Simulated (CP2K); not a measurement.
Consider furfural at its PBE geometry (Å).

```xyz
11

O    -2.7295    1.0287    0.3281
C    -2.0676    0.0131    0.1151
C    -0.6179   -0.0022    0.0352
C     0.3565    0.9666    0.1512
C     1.6060    0.3169   -0.0326
C     1.3224   -1.0102   -0.2488
O    -0.0201   -1.2308   -0.2138
H    -2.5510   -0.9812   -0.0334
H     0.1700    2.0168    0.3449
H     2.5932    0.7646   -0.0099
H     1.9382   -1.8824   -0.4360
```

Method: CP2K XAS_TDP, all-electron GAPW, PBEh(45%), aug-cc-pVDZ, TDA, no relativity.

**Question.** Where do the O K-edge lines lie, and how strong are they?

Leading lines: O1 526.04 eV and O7 530.07 eV. The leading line of an atom is its first one with 35 % of the strongest within 2.5 eV of its lowest line over the strength cut. 

The first six lines of each atom with a strength over 0.0015:

```csv
atom,energy (eV),states,"strength, one atom"
O1 (bonded to C),526.04,1,0.0414
,532.04,1,0.0019
,534.02,1,0.0074
,534.15,1,0.0039
,534.54,1,0.0024
,534.80,1,0.0047
O7 (bonded to 2 C),530.07,1,0.0246
,533.52,1,0.0031
,534.42,1,0.0080
,534.52,1,0.0174
,534.95,1,0.0113
,535.20,1,0.0267
```

Lines are vertical, at one geometry, with no vibrational structure. Without a correction of the core level, line positions, and the gaps between valence and Rydberg lines, follow the share of exact exchange. At this level such K lines come out 3 to 6 eV under measured ones. These values hold no scalar relativity, about 0.4 eV for O 1s. Rydberg lines, and the discretised continuum above threshold, depend on the basis and the box.

Run time: 68 s on 4 threads of Arm Neoverse V1, shared host (CP2K, core-level spectrum, PBEh(45%), all-electron, C5H4O2, 11 atoms, basis aug-cc-pVDZ).

[Banner, clock and machine lines of the logs are left out without a mark of their own.]

[Logs are printed without paths, hosts, clocks, repeated set-up lines and the standing remarks that a program may print on its own settings, such as how far it seeks lower states.]

[Hosts, paths, dates, database ids (printed as entryN), source tags and the programs' standing remarks are cut or masked in the printed files.]
